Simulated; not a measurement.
Records of electronic-structure calculations.

```json
{"subject": "Lattice dynamics of SiTe2 monolayer (2H)", "lattice_ang": [[3.5763, -0.0, 0.0], [-1.7881, 3.0971, -0.0], [0.0, -0.0, 31.0]], "atoms": [["Si", 0.3333, 0.6667, 0.3226], ["Te", 0.6667, 0.3333, 0.3841], ["Te", 0.6667, 0.3333, 0.2611]], "method": "DFT PBE, scalar-relativistic, plane waves, PAW", "program": "unnamed code", "settings_of_one_run": "cutoff 420 eV, 18×18×1 k-mesh, 6×6×1 q-mesh, Methfessel-Paxton occupations, smearing width 0.15 eV", "cost": "2 runs, 7.9 min in all on 8 threads of Intel Xeon 6975P-C (Granite Rapids), shared host (the runs of this entry)", "notes": "Values taken over the cell’s volume include its vacuum. The program’s warnings: eigensolver not converged, symmetry narrowed by fft grid and vibrations at or below zero. With no gap, or one that is small against the smearing, the frequencies hang on the k mesh and the smearing, most of all near Kohn anomalies. In a sheet or slab the interpolated bending branch near Γ is rough, since the rotational sum rule isn’t imposed. Spin-orbit coupling is left out, which can matter for the heavy elements here. A phonon run warned that its eigensolver left some bands unconverged in a pass. The starting cell was built on a prototype and not taken from a measurement. These are harmonic frequencies at zero temperature: anharmonic shifts, linewidths and thermal expansion are left out.", "results": {"space_group_within_0p01_a": "P-6m2", "area_per_atom": "3.69 Å²", "electronic_character": "no gap on this mesh", "highest_optical_mode_at_the_zone_centre_no_lo_to_term": "163 cm⁻¹", "lowest_optical_zone_centre_mode": "58.0 cm⁻¹", "lowest_mode_on_the_q_mesh_acoustic_modes_at_gamma_apart": "-27.8 cm⁻¹", "highest_frequency_on_the_path_or_at_a_solved_wavevector": "247 cm⁻¹", "imaginary_modes_on_the_6x6x1_q_mesh": "yes"}}
```

[Logs are printed without paths, hosts, clocks, repeated set-up lines and the standing remarks that a program may print on its own settings, such as how far it seeks lower states.]

[Hosts, paths, dates, database ids (printed as entryN), source tags and the programs' standing remarks are cut or masked in the printed files.]
